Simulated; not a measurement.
# Calculated records

Au-Pd-Pd-Au stack of (111) layers: electron–phonon coupling and resistivity. The cell holds 4 atoms: 2 Au and 2 Pd. Cell: a = 2.754 Å, b = 2.754 Å, c = 37.275 Å, α = 90.0°, β = 90.0°, γ = 120.0°. Vacuum lies along c. The calculation used DFT PBEsol, scalar-relativistic, plane waves, PAW; PAW set soft_1, with cutoff 420 eV, 12×12×1 k-mesh, Methfessel-Paxton occupations, smearing width 0.2 eV, 18×18×1 scattering mesh, 3×3×1 q-mesh, PAW set soft 1 in one of its runs. The run is PBEsol, q 3×3×1, k 12×12×1, scattering 18×18×1, the coupling constant λ is 0.259 and the log mean phonon energy ħω_log is 10.6 meV. The states at the Fermi level are 2.63 states/eV/spin/cell and the sheet resistance at 300 K is 71.5 Ω per square. The change between its two finest scattering meshes is λ 12 %, resistivity at 300 K 37 %. The time of that run is 20 min. It took 10 runs, 54 min in all on 4 threads of Arm Neoverse V1, shared host (the runs of this entry). On the last rung that gave a resistivity at the base settings (q 3×3×1, k 12×12×1, scattering 18×18×1), Au-Pd-Pd-Au stack of (111) layers has λ = 0.26 and a phonon-limited sheet resistance of 71.5 Ω per square at 300 K. In doubt: the program doubts the meshes or the phonons of the coupling sums (in some of the runs), which bears on λ, Tc and transport values. Values taken over the cell's volume include its vacuum. The program's warnings: symmetry narrowed by fft grid. The resistivity is not converged: the component that moves most changes by 37 % between the two finest meshes at 300 K. No spin–orbit coupling, which matters for Au. The structure is a hand-built model. In the run quoted no mode is imaginary at the wavevectors of the 3×3×1 mesh; wavevectors off that mesh are interpolated. Only scattering by harmonic phonons counts; impurities, grain boundaries and thermal expansion are left out. The structure was built by hand as an ordered model, and its stability against other phases was not tested.

```xyz
4
Lattice="2.7542 0.0000 0.0000 -1.3771 2.3852 0.0000 0.0000 0.0000 37.2754" Properties=species:S:1:pos:R:3
Au    0.0000    0.0000    5.3931
Pd    0.0000    1.5902    7.7416
Pd    1.3771    0.7951    9.9961
Au    0.0000    0.0000   12.3446
```

[Logs are printed without paths, hosts, clocks, repeated set-up lines and the standing remarks that a program may print on its own settings, such as how far it seeks lower states.]

[Hosts, paths, dates, database ids (printed as entryN), source tags and the programs' standing remarks are cut or masked in the printed files.]
